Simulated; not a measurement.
# H6PbCNCl3 (Pm): the gap up the ladder of methods

What gap does each level of theory give for H6PbCNCl3 (Pm), and in what time?

Program: an electronic-structure code. Level of theory: density functionals, hybrids and G0W0, plane waves, PAW. Results are calculated unless marked as measured.

## (1) Set-up

Symmetry: Pm, No. 6, monoclinic system. Conventional cell: a = 5.753 Å, b = 5.765 Å, c = 5.855 Å, α = 90.00°, β = 90.03°, γ = 90.00°. H has 1 C at 1.09 Å nearest. Nearest to H lie 1 C at 1.09 Å. Nearest to H lie 1 N at 1.04 Å. Nearest to Pb lie 6 Cl at 2.88 to 2.99 Å. C has 3 H at 1.09 Å and 1 N at 1.49 Å nearest. Farther neighbours and most contacts between anions are not listed.

Structure file:

```cif
data_structure
_symmetry_space_group_name_H-M 'Pm'
_symmetry_Int_Tables_number 6
_cell_length_a 5.7528
_cell_length_b 5.7647
_cell_length_c 5.8552
_cell_angle_alpha 90.000
_cell_angle_beta 90.025
_cell_angle_gamma 90.000
_cell_volume 194.18
loop_
_atom_site_label
_atom_site_type_symbol
_atom_site_symmetry_multiplicity
_atom_site_Wyckoff_symbol
_atom_site_fract_x
_atom_site_fract_y
_atom_site_fract_z
_atom_site_occupancy
H1 H 1 b 0.87948 0.50000 0.79042 1
H2 H 2 c 0.81325 0.34407 0.04739 1
H3 H 2 c 0.22966 0.35432 0.97854 1
H4 H 1 b 0.17096 0.50000 0.21641 1
Pb1 Pb 1 a 0.47399 0.00000 0.48387 1
C1 C 1 b 0.89427 0.50000 0.97685 1
N1 N 1 b 0.14493 0.50000 0.04073 1
Cl1 Cl 1 a 0.42789 0.00000 0.97556 1
Cl2 Cl 1 b 0.42919 0.50000 0.52004 1
Cl3 Cl 1 a 0.97183 0.00000 0.43966 1
```

The cell and positions are those that the Materials Project relaxed with its own functionals (PBE, PBE+U or r2SCAN), kept fixed. Spin-orbit coupling is left out unless a step names it. The default PAW set here is soft_2. Its files were made with PBE.

## (2) LDA on the 4×4×4 mesh

This step: DFT, LDA, plane waves, PAW.

Contents of input.yaml:

```yaml
crystal:
  lattice:
    - [5.752832, 0.0, 0.0]
    - [0.0, 5.764671, 0.0]
    - [-0.002604, 0.0, 5.855201]
  atoms:
    - { symbol: H, position: [0.879476, 0.5, 0.790423] }
    - { symbol: H, position: [0.813252, 0.344072, 0.047387] }
    - { symbol: H, position: [0.813252, 0.655928, 0.047387] }
    - { symbol: H, position: [0.229661, 0.354316, 0.978538] }
    - { symbol: H, position: [0.229661, 0.645684, 0.978538] }
    - { symbol: H, position: [0.170957, 0.5, 0.216412] }
    - { symbol: Pb, position: [0.473988, 0.0, 0.483874] }
    - { symbol: C, position: [0.894268, 0.5, 0.976848] }
    - { symbol: "N", position: [0.144932, 0.5, 0.040731] }
    - { symbol: Cl, position: [0.427891, 0.0, 0.975558] }
    - { symbol: Cl, position: [0.429192, 0.5, 0.520036] }
    - { symbol: Cl, position: [0.971826, 0.0, 0.43966] }
kpoints:
  mp_grid: { grid: [4, 4, 4] }
  band_path:
    path:
      - [0.0, 0.0, 0.0]
      - [0.0, 0.5, 0.0]
      - [0.0, 0.5, 0.5]
      - [0.0, 0.0, 0.5]
      - [-0.5, 0.0, 0.5]
      - [-0.5, 0.5, 0.5]
      - [-0.5, 0.5, 0.0]
      - [-0.5, 0.0, 0.0]
      - [-0.5, 0.45, 0.5]
    npoints: 1
hamiltonian:
  xc: lda
scf:
  occupations: { method: fixed }
  n_extra_bands: 8
output:
  eigenvalues: true
```

Run with:

```sh
> dft run input.yaml --threads 3 --pin off --max-ram 92160MiB --backend cuda --events-out ev --progress --plain --runs-dir out --devices 1 --max-vram 13GiB
```

Numbers of over 12 decimals in the logs are rounded to 6 here.

What it wrote:

```text
scf.n_extra_bands = 8 over 25 filled bands (N_el = 50.0): the run solves 33 bands
GPUs: using 1 of 1 available (devices: 1).
Engine: dft, x86_64-unknown-linux-gnu
Pseudopotentials: kind: paw
Pseudopotential: H, paw, valence charge 1, recommended cutoff 420 eV (normal), H.paw
Pseudopotential: Pb, paw, valence charge 14, recommended cutoff 420 eV (normal), Pb.paw
Pseudopotential: C, paw, valence charge 4, recommended cutoff 420 eV (normal), C.paw
Pseudopotential: N, paw, valence charge 5, recommended cutoff 420 eV (normal), N.paw
Pseudopotential: Cl, paw, valence charge 7, recommended cutoff 420 eV (normal), Cl.paw
Functional definition: SPW92
  exchange = slater_x
  correlation = pw_c
device memory: the entry about to start is reckoned to put 2.4 GiB on a device that reports 52.2 GiB free (of which the cap on the GPU budget leaves the run 13.0 GiB)
GPU FFT provider: cuFFT
GPU libraries: cuBLAS 13.8.2, cuFFT 12.4.0, cuSOLVER 12.3.4
Crystal: 12 atoms, lattice volume = 194.177 Å³
Basis set: ecut = 420 eV, 3807 PW (Γ)
Bands: 33, of which v1, the nominal top of the filled ones, is band 25 counted from 1 (24 counted from 0)
Symmetry: 2 space group operations
Space group: Pm (ITA 6), of the structure as read, at distance tolerance 5.8e-5 Å
k-points: 30 of 64 (time reversal used)
Non-local potential: H, projectors of the file, l = 0: 2, l = 1: 1
Non-local potential: Pb, projectors of the file, l = 0: 2, l = 1: 2, l = 2: 2, l = 3: 2
Non-local potential: C, projectors of the file, l = 0: 2, l = 1: 2, l = 2: 1
Non-local potential: N, projectors of the file, l = 0: 2, l = 1: 2, l = 2: 1
Non-local potential: Cl, projectors of the file, l = 0: 2, l = 1: 2, l = 2: 2
PAW form: soft (Blöchl's): semilocal exchange-correlation on the pseudo side does not see the compensation charge
PAW frozen core: Pb, regenerated for the run's functional, and the local potential with it (the file was generated under x = pbe(κ = 0.804, μ = 0.219515), c = pbe(β = 0.066725))
PAW frozen core: C, regenerated for the run's functional, and the local potential with it (the file was generated under x = pbe(κ = 0.804, μ = 0.219515), c = pbe(β = 0.066725))
PAW frozen core: N, regenerated for the run's functional, and the local potential with it (the file was generated under x = pbe(κ = 0.804, μ = 0.219515), c = pbe(β = 0.066725))
PAW frozen core: Cl, regenerated for the run's functional, and the local potential with it (the file was generated under x = pbe(κ = 0.804, μ = 0.219515), c = pbe(β = 0.066725))
PAW one-centre angular grid: H, 110 points (default); XC on 64 Gauss nodes
PAW one-centre angular grid: Pb, 590 points (default); XC on 64 Gauss nodes
PAW one-centre angular grid: C, 110 points (default); XC on 64 Gauss nodes
PAW one-centre angular grid: N, 110 points (default); XC on 64 Gauss nodes
PAW one-centre angular grid: Cl, 110 points (default); XC on 64 Gauss nodes
Initial density: superposition of atomic densities (neutral atoms: chi_scale 0, normalization atom), corrected by the library's trained network
Initial wavefunctions: pseudopotential atomic-orbital guess
GPU buffer pool allocated for 64000 grid points (all kernels)
GPU transforms: local potential and band sums: pruned to the plane-wave sphere, on 40×40×40
Functional: x = slater, c = lda
SCF iter   1: F=—  HF=-15451.999303 eV  |F-HF|=—  |Δ(HF+E_count)|=         —  Δρ=7.36e-3  dr2=8.16e-2  ethr=1.77e-3  ⟨swp⟩=4.9  Hψ=3815  notcnv=0  defer=176
preconditioner: auto → Resta (q_TF=auto, 2.176 Å⁻¹)  ε∞=2.8  [insulator: Δε(μ)=2.299 eV  Ē_g=13.957 eV  n_scr=28 (ndim 8)  ℏωp=18.8 eV  f_vac=0.116  ε∞_Penn≈2.8]
SCF iter   2: F=—  HF=-15451.977631 eV  |F-HF|=—  |Δ(HF+E_count)|=   2.17e-2  Δρ=3.32e-3  dr2=1.47e-2  ethr=1.63e-4  ⟨swp⟩=2.4  Hψ=1773  notcnv=0  defer=180
SCF iter   3: F=—  HF=-15451.973027 eV  |F-HF|=—  |Δ(HF+E_count)|=   4.60e-3  Δρ=7.53e-4  dr2=1.07e-3  ethr=2.94e-5  ⟨swp⟩=2.1  Hψ=1291  notcnv=0  defer=180
SCF iter   4: F=—  HF=-15451.972928 eV  |F-HF|=—  |Δ(HF+E_count)|=   9.97e-5  Δρ=1.77e-4  dr2=5.91e-5  ethr=2.14e-6  ⟨swp⟩=2.5  Hψ=1452  notcnv=0  defer=179
SCF iter   5: F=—  HF=-15451.972911 eV  |F-HF|=—  |Δ(HF+E_count)|=   1.62e-5  Δρ=9.77e-5  dr2=1.71e-5  ethr=1.18e-7  ⟨swp⟩=2.0  Hψ=1653  notcnv=0  defer=161
SCF iter   6: F=—  HF=-15451.972909 eV  |F-HF|=—  |Δ(HF+E_count)|=   2.44e-6  Δρ=2.10e-5  dr2=1.32e-6  ethr=3.43e-8  ⟨swp⟩=2.0  Hψ=1503  notcnv=0  defer=160
SCF iter   7: F=—  HF=-15451.972910 eV  |F-HF|=—  |Δ(HF+E_count)|=   6.04e-7  Δρ=5.59e-6  dr2=1.09e-7  ethr=2.63e-9  ⟨swp⟩=2.0  Hψ=1618  notcnv=0  defer=160
SCF iter   8: F=-15451.972910 eV  HF=-15451.972910 eV  |F-HF|=3.33e-9  |Δ(HF+E_count)|=   3.89e-8  Δρ=1.78e-6  dr2=1.17e-8  ethr=2.00e-10  ⟨swp⟩=11.8  Hψ=4924  notcnv=0
SCF 1 converged in 8 iterations: F = -15451.972910 eV  dr2 = 1.17e-8
[...]
device memory: the entry about to start is reckoned to put 2.0 GiB on a device that reports 57.2 GiB free (of which the cap on the GPU budget leaves the run 13.0 GiB)
NSCF: frozen V_eff on 9 k-points
SCF converged after 8 iterations
Free energy (F): -15451.972910 eV
Harris-Foulkes:  -15451.972910 eV  (|F-HF|=3.33e-9)
Internal energy: -15451.972910 eV  (E = F + TS)
E sigma→0 (E₀):  -15451.972910 eV
Fermi energy:    1.370778 eV
--- Per-component energies (eV) ---
  E_band       = -349.383648
  E_kinetic    = 1069.123676
  E_local      = -3130.111320  (includes V_loc(G=0)·N_el)
  E_nonlocal   = 530.046533
  E_hartree    = 1118.009484
  E_xc         = -692.584714
  E_vxc        = -696.396410  (∫ρ·V_xc dr)
  E_paw        = -12188.815482  (= ΣΔE_a)
  E_vpaw       = -358.057179  (= ΣTr[D̂ρ^β])
  E_aug_tail   = -0.007062  (compensation charges beyond the density's cutoff)
  E_ewald      = -2158.270663
  E_core_change = 0.636638  (= ΣΔE_core)
  E_smearing   = -0.000000  (= −TS)
  E_closure    = -0.000000  (closes the sum)
  Σ components = -15451.972910   (vs F -15451.972910, Δ=0.00e0)
--- Band table (eV; the first three rows and the last of 30) ---
  k-point 0: bands = [... 21 lower, -0.4182, -0.2796, 0.0492, 0.0761, 5.6248, 6.6890, 6.8676, 7.2620, ... 4 higher]
  k-point 1: bands = [... 21 lower, -0.4121, -0.2448, 0.0404, 0.0715, 5.5661, 6.0990, 6.7016, 7.1850, ... 4 higher]
  k-point 2: bands = [... 21 lower, -0.2467, -0.2265, 0.0310, 0.1605, 4.4636, 6.5910, 6.7312, 7.0299, ... 4 higher]
  k-point 29: bands = [... 21 lower, -0.2566, 0.2153, 0.2314, 1.3708, 3.7520, 3.7730, 3.9943, 7.0741, ... 4 higher]
```

It took 4.3 s on 1 × NVIDIA H100 80GB HBM3 (shared by 6 runs) with 3 threads of AMD EPYC 7R13 (Zen 3), shared host; peak memory 0.92 GiB; 4.4 s of CPU time.

The column dr2 measures how far the density is from self-consistency, as an energy; F and HF (Harris–Foulkes) agree once it is small.

Numbers from this step:

```
gap                  : 2.373 eV
valence top at       : E
conduction bottom at : k = (-0.500, 0.450, 0.500)
least direct gap     : 2.381 eV
```

Over mesh and listed points the gap is 2.373 eV, from k = (-0.500, 0.500, 0.500) to k = (-0.500, 0.450, 0.500). The least direct gap found is 2.381 eV, at k = (-0.500, 0.500, 0.500). On the 4×4×4 mesh alone the same run gives 2.381 eV, so that mesh misses an edge of LDA: 2.381 − 2.373 = +0.008 eV.

## (3) r2SCAN on the 4×4×4 mesh

Levels along a band path and on the mesh show where this functional puts the band edges.

This step: DFT, r2SCAN, plane waves, PAW.

Changes to input.yaml since step 2:

```diff
@@ -26,12 +26,14 @@
       - [0.0, 0.0, 0.5]
+      - [0.0, 0.0, 0.0]
       - [-0.5, 0.0, 0.5]
       - [-0.5, 0.5, 0.5]
+      - [0.0, 0.5, 0.0]
       - [-0.5, 0.5, 0.0]
       - [-0.5, 0.0, 0.0]
-      - [-0.5, 0.45, 0.5]
-    npoints: 1
+      - [0.0, 0.0, 0.0]
+    npoints: 10
 hamiltonian:
-  xc: lda
+  xc: r2scan
 scf:
-  occupations: { method: fixed }
+  occupations: { method: fermi_dirac, width: 0.02 }
   n_extra_bands: 8
@@ -39 +41,5 @@
   eigenvalues: true
+  write_density: true
+  write_potential: true
+  elf: true
+  volumetric_format: npy
```

What it wrote:

```text
[...]
GPUs: using 1 of 1 available (devices: 1).
[...]
GPU FFT provider: cuFFT
GPU libraries: cuBLAS 13.8.2, cuFFT 12.4.0, cuSOLVER 12.3.4
Crystal: 12 atoms, lattice volume = 194.177 Å³
Basis set: ecut = 500 eV, 4961 PW (Γ), exchange–correlation on 180×180×180 points (64 copies of the dense FFT grid, shifted against one another)
Bands: 33, of which v1, the nominal top of the filled ones, is band 25 counted from 1 (24 counted from 0)
Symmetry: 2 space group operations
[...]
k-points: 30 of 64 (time reversal used)
[...]
GPU buffer pool allocated for 91125 grid points (all kernels)
[...]
SCF iter   1: F=—  HF=-15911.957719 eV  |F-HF|=—  |Δ(HF+E_count)|=         —  Δρ=4.74e-3  dr2=2.67e-2  dr2_τ=4.44e-1  ethr=1.77e-3  ⟨swp⟩=9.2  Hψ=5736  notcnv=0
[...]
SCF iter   8: F=-15911.780860 eV  HF=-15911.780860 eV  |F-HF|=6.01e-9  |Δ(HF+E_count)|=   2.78e-8  Δρ=1.31e-6  dr2=4.52e-9  dr2_τ=2.53e-10  ethr=2.00e-10  ⟨swp⟩=10.1  Hψ=3590  notcnv=0
SCF 1 converged in 8 iterations: F = -15911.780860 eV  dr2 = 4.52e-9
[...]
NSCF: frozen V_eff on 101 k-points
SCF converged after 8 iterations
Free energy (F): -15911.780860 eV
[...]
Internal energy: -15911.780860 eV  (E = F + TS)
E sigma→0 (E₀):  -15911.780860 eV
Fermi energy:    2.910858 eV
[...]
--- Band table (eV; the first three rows and the last of 30) ---
  k-point 0: bands = [... 21 lower, -0.5488, -0.4153, -0.0849, -0.0561, 6.3396, 7.3415, 7.5292, 7.9625, ... 4 higher]
  k-point 1: bands = [... 21 lower, -0.5337, -0.3814, -0.0924, -0.0457, 6.2089, 6.7991, 7.3491, 7.8583, ... 4 higher]
  k-point 2: bands = [... 21 lower, -0.3666, -0.3448, -0.1002, 0.0992, 5.0888, 7.2275, 7.4221, 7.7257, ... 4 higher]
  k-point 29: bands = [... 21 lower, -0.3908, 0.0818, 0.0932, 1.4383, 4.3876, 4.4168, 4.6459, 7.7704, ... 4 higher]
```

The job ended after 6.6 s (1 × NVIDIA H100 80GB HBM3 (shared by 6 runs) with 3 threads; peak memory 1.3 GiB).

This step gave:

```
filled bands         : 25
gap                  : 2.943 eV
valence top at       : E
conduction bottom at : k = (-0.500, 0.450, 0.500)
least direct gap     : 2.949 eV
```

Over mesh and path the gap is 2.943 eV, from k = (-0.500, 0.500, 0.500) to k = (-0.500, 0.450, 0.500). The least direct gap found is 2.949 eV, at k = (-0.500, 0.500, 0.500). On the 4×4×4 mesh alone the same run gives 2.949 eV, so that mesh misses an edge of r2SCAN: 2.949 − 2.943 = +0.006 eV. r2SCAN against LDA: 2.943 − 2.373 = +0.570 eV. The runs also differ in plane-wave cutoff (420 eV and 500 eV), so how much of this comes from the functional alone is not known.

## (4) r2SCAN+SOC on the 4×4×4 mesh

This run has two-component orbitals with spin-orbit coupling.

This step: DFT, r2SCAN with spin-orbit coupling, plane waves, PAW.

Changes to input.yaml since step 3:

```diff
@@ -26,10 +26,8 @@
       - [0.0, 0.0, 0.5]
-      - [0.0, 0.0, 0.0]
       - [-0.5, 0.0, 0.5]
       - [-0.5, 0.5, 0.5]
-      - [0.0, 0.5, 0.0]
       - [-0.5, 0.5, 0.0]
       - [-0.5, 0.0, 0.0]
-      - [0.0, 0.0, 0.0]
-    npoints: 10
+      - [-0.5, 0.45, 0.5]
+    npoints: 1
 hamiltonian:
@@ -37,9 +35,8 @@
 scf:
-  occupations: { method: fermi_dirac, width: 0.02 }
-  n_extra_bands: 8
+  occupations: { method: fixed }
+  n_extra_bands: 16
+magnetization:
+  noncollinear: true
+  spin_orbit: true
 output:
   eigenvalues: true
-  write_density: true
-  write_potential: true
-  elf: true
-  volumetric_format: npy
```

What it wrote:

```text
[...]
GPUs: using 1 of 1 available (devices: 1).
[...]
non-collinear run that drives no moment, with spin-orbit: no starting moment large enough to seed its density (crystal.atoms[].spin), no starting occupations that ask for one, no magnetisation constraint and no magnetic field, so the semilocal B_xc is pinned to zero
[...]
GPU FFT provider: cuFFT
[...]
k-point 0: bands = [... 46 lower, -0.1303, -0.1303, -0.0570, -0.0570, 6.2238, 6.2238, 6.4211, 6.4211, ... 12 higher]
  k-point 1: bands = [... 46 lower, -0.1326, -0.1257, -0.0542, -0.0470, 5.5227, 5.7104, 6.6958, 6.7970, ... 12 higher]
  k-point 2: bands = [... 46 lower, -0.1201, -0.1201, 0.1011, 0.1011, 4.6659, 4.6659, 7.0083, 7.0083, ... 12 higher]
  k-point 29: bands = [... 46 lower, 0.0923, 0.0923, 1.4485, 1.4485, 3.2034, 3.2034, 4.8835, 4.8835, ... 12 higher]
[key lines of the parts left out:]
SCF converged after 9 iterations
Magnetization: |M| = 0.0000 μB,  M = (+0.0000, +0.0000, +0.0000) μB
Free energy (F): -15877.006919 eV
Fermi energy:    1.448512 eV
```

It took 16 s on 1 × NVIDIA H100 80GB HBM3 (shared by 6 runs) with 3 threads; peak memory 1.4 GiB; 36 s of CPU time.

This step gave:

```
gap                  : 1.709 eV
valence top at       : E
conduction bottom at : k = (-0.500, 0.450, 0.500)
least direct gap     : 1.722 eV
```

Over mesh and listed points the gap is 1.709 eV, from k = (-0.500, 0.500, 0.500) to k = (-0.500, 0.450, 0.500). The least direct gap found is 1.722 eV, at k = (-0.500, 0.450, 0.500). On the 4×4×4 mesh alone the same run gives 1.755 eV, so that mesh misses an edge of r2SCAN+SOC: 1.755 − 1.709 = +0.046 eV. r2SCAN+SOC against r2SCAN: 1.709 − 2.943 = −1.234 eV, with the same mesh, set of files (read in its fully relativistic form for the spin-orbit run) and cutoff, and both edges at the same k points. The spin-orbit run sees mesh and listed points alone, so its gap is an upper bound: the coupling can move an edge off these points, the more so as this crystal has no centre of inversion, and the change over the zone, its sign included where it is small, is not known.

## (5) HSE06 on the 4×4×4 mesh

HSE06 mixes in a quarter of exact exchange at short range.

This step: DFT, HSE06, plane waves, PAW.

Changes to input.yaml since step 4:

```diff
@@ -33,9 +33,6 @@
 hamiltonian:
-  xc: r2scan
+  xc: hse06
 scf:
   occupations: { method: fixed }
-  n_extra_bands: 16
-magnetization:
-  noncollinear: true
-  spin_orbit: true
+  n_extra_bands: 8
 output:
```

What it wrote:

```text
[...]
GPUs: using 1 of 1 available (devices: 1).
[...]
davidson cushion auto → on  (no smearing: the cushion is to keep the highest requested band from converging to the state above it; pin scf.eigensolver.cushion to override)
[...]
GPU FFT provider: cuFFT
GPU libraries: cuBLAS 13.8.2, cuFFT 12.4.0, cuSOLVER 12.3.4
Crystal: 12 atoms, lattice volume = 194.177 Å³
Basis set: ecut = 420 eV, 3807 PW (Γ)
[...]
Fermi energy:    1.204554 eV
[...]
--- Band table (eV; the first three rows and the last of 30) ---
  k-point 0: bands = [... 21 lower, -1.1149, -0.9754, -0.6448, -0.6170, 6.5921, 7.6366, 7.8207, 8.2418, ... 4 higher]
  k-point 1: bands = [... 21 lower, -1.0906, -0.9444, -0.6518, -0.5802, 6.4366, 7.0619, 7.6420, 8.1626, ... 4 higher]
  k-point 2: bands = [... 21 lower, -0.9349, -0.8949, -0.6593, -0.3147, 5.2519, 7.5226, 7.7006, 8.0274, ... 4 higher]
  k-point 29: bands = [... 21 lower, -0.9568, -0.4785, -0.4636, 1.2046, 4.5346, 4.5585, 4.7809, 8.0654, ... 4 higher]
[key lines of the parts left out:]
Free energy (F): -15888.253899 eV
```

Wall time 42 s (1 × NVIDIA H100 80GB HBM3 (shared by 6 runs) with 3 threads); peak memory 1.7 GiB.

This step gave:

```yaml
gap: 3.322 eV
valence_top_at: E
conduction_bottom_at: k = (-0.500, 0.450, 0.500)
least_direct_gap: 3.330 eV
exact_exchange_fraction: 0.25
```

Over mesh and listed points the gap is 3.322 eV, from k = (-0.500, 0.500, 0.500) to k = (-0.500, 0.450, 0.500). The least direct gap found is 3.330 eV, at k = (-0.500, 0.500, 0.500). On the 4×4×4 mesh alone the same run gives 3.330 eV, so that mesh misses an edge of HSE06: 3.330 − 3.322 = +0.008 eV. HSE06 against LDA: 3.322 − 2.373 = +0.949 eV, with the same mesh, files and cutoff, and both edges at the same k points.

## (6) PBE0 on the 4×4×4 mesh

PBE0 mixes in a quarter of exact exchange at all distances.

This step: DFT, PBE0, plane waves, PAW.

Changes to input.yaml since step 5:

```diff
@@ -33,3 +33,3 @@
 hamiltonian:
-  xc: hse06
+  xc: pbe0
 scf:
```

What it wrote:

```text
[...]
GPUs: using 1 of 1 available (devices: 1).
[...]
GPU FFT provider: cuFFT
GPU libraries: cuBLAS 13.8.2, cuFFT 12.4.0, cuSOLVER 12.3.4
Crystal: 12 atoms, lattice volume = 194.177 Å³
Basis set: ecut = 420 eV, 3807 PW (Γ)
Bands: 33, of which v1, the nominal top of the filled ones, is band 25 counted from 1 (24 counted from 0)
Symmetry: 2 space group operations
[...]
k-points: 30 of 64 (time reversal used)
[...]
Fermi energy:    0.865340 eV
[...]
--- Band table (eV; the first three rows and the last of 30) ---
  k-point 0: bands = [... 21 lower, -1.5176, -1.3780, -1.0470, -1.0190, 6.9488, 8.0060, 8.1877, 8.6073, ... 4 higher]
  k-point 1: bands = [... 21 lower, -1.4919, -1.3464, -1.0543, -0.9777, 6.7925, 7.4229, 8.0106, 8.5365, ... 4 higher]
  k-point 2: bands = [... 21 lower, -1.3367, -1.2982, -1.0621, -0.6907, 5.5894, 7.8925, 8.0674, 8.3975, ... 4 higher]
  k-point 29: bands = [... 21 lower, -1.3551, -0.8762, -0.8609, 0.8653, 4.8591, 4.8826, 5.1054, 8.4332, ... 4 higher]
[key lines of the parts left out:]
Free energy (F): -15886.000271 eV
```

Wall time 45 s (1 × NVIDIA H100 80GB HBM3 (shared by 6 runs) with 3 threads); peak memory 1.7 GiB.

Numbers from this step:

* gap: 3.984 eV
* valence top at: E
* conduction bottom at: k = (-0.500, 0.450, 0.500)
* least direct gap: 3.994 eV
* exact-exchange fraction: 0.25

Over mesh and listed points the gap is 3.984 eV, from k = (-0.500, 0.500, 0.500) to k = (-0.500, 0.450, 0.500). The least direct gap found is 3.994 eV, at k = (-0.500, 0.500, 0.500). On the 4×4×4 mesh alone the same run gives 3.994 eV, so that mesh misses an edge of PBE0: 3.994 − 3.984 = +0.010 eV. PBE0 against HSE06: 3.984 − 3.322 = +0.662 eV, with the same mesh, files and cutoff, and both edges at the same k points.

[end of part 1 of 2]

[Paths, hosts, dates, memory and timing lines, banners, echoed tables and standing remarks are left out of the program output.]

[Logs are printed without paths, hosts, clocks, repeated set-up lines and the standing remarks that a program may print on its own settings, such as how far it seeks lower states.]

[Runs of the session that timed out or met a known fault of the program may be left out.]

[Cells called generated may have been cut or substituted from an entry of the Crystallography Open Database or the Materials Project.]

[Hosts, paths, dates, database ids (printed as entryN), source tags and the programs' standing remarks are cut or masked in the printed files.]

[Where an RPA ε∞ is given, it is that of the G0W0 mesh and is not shown converged in it. Names of k-points follow the symmetry that the program found, which can be lower than the space group named. Band edges on a path are those of the sampled points; other points can move an edge, and change direct to indirect where valleys lie close.]

[Hybrid gaps are those of their k-mesh and are not shown converged in it.]
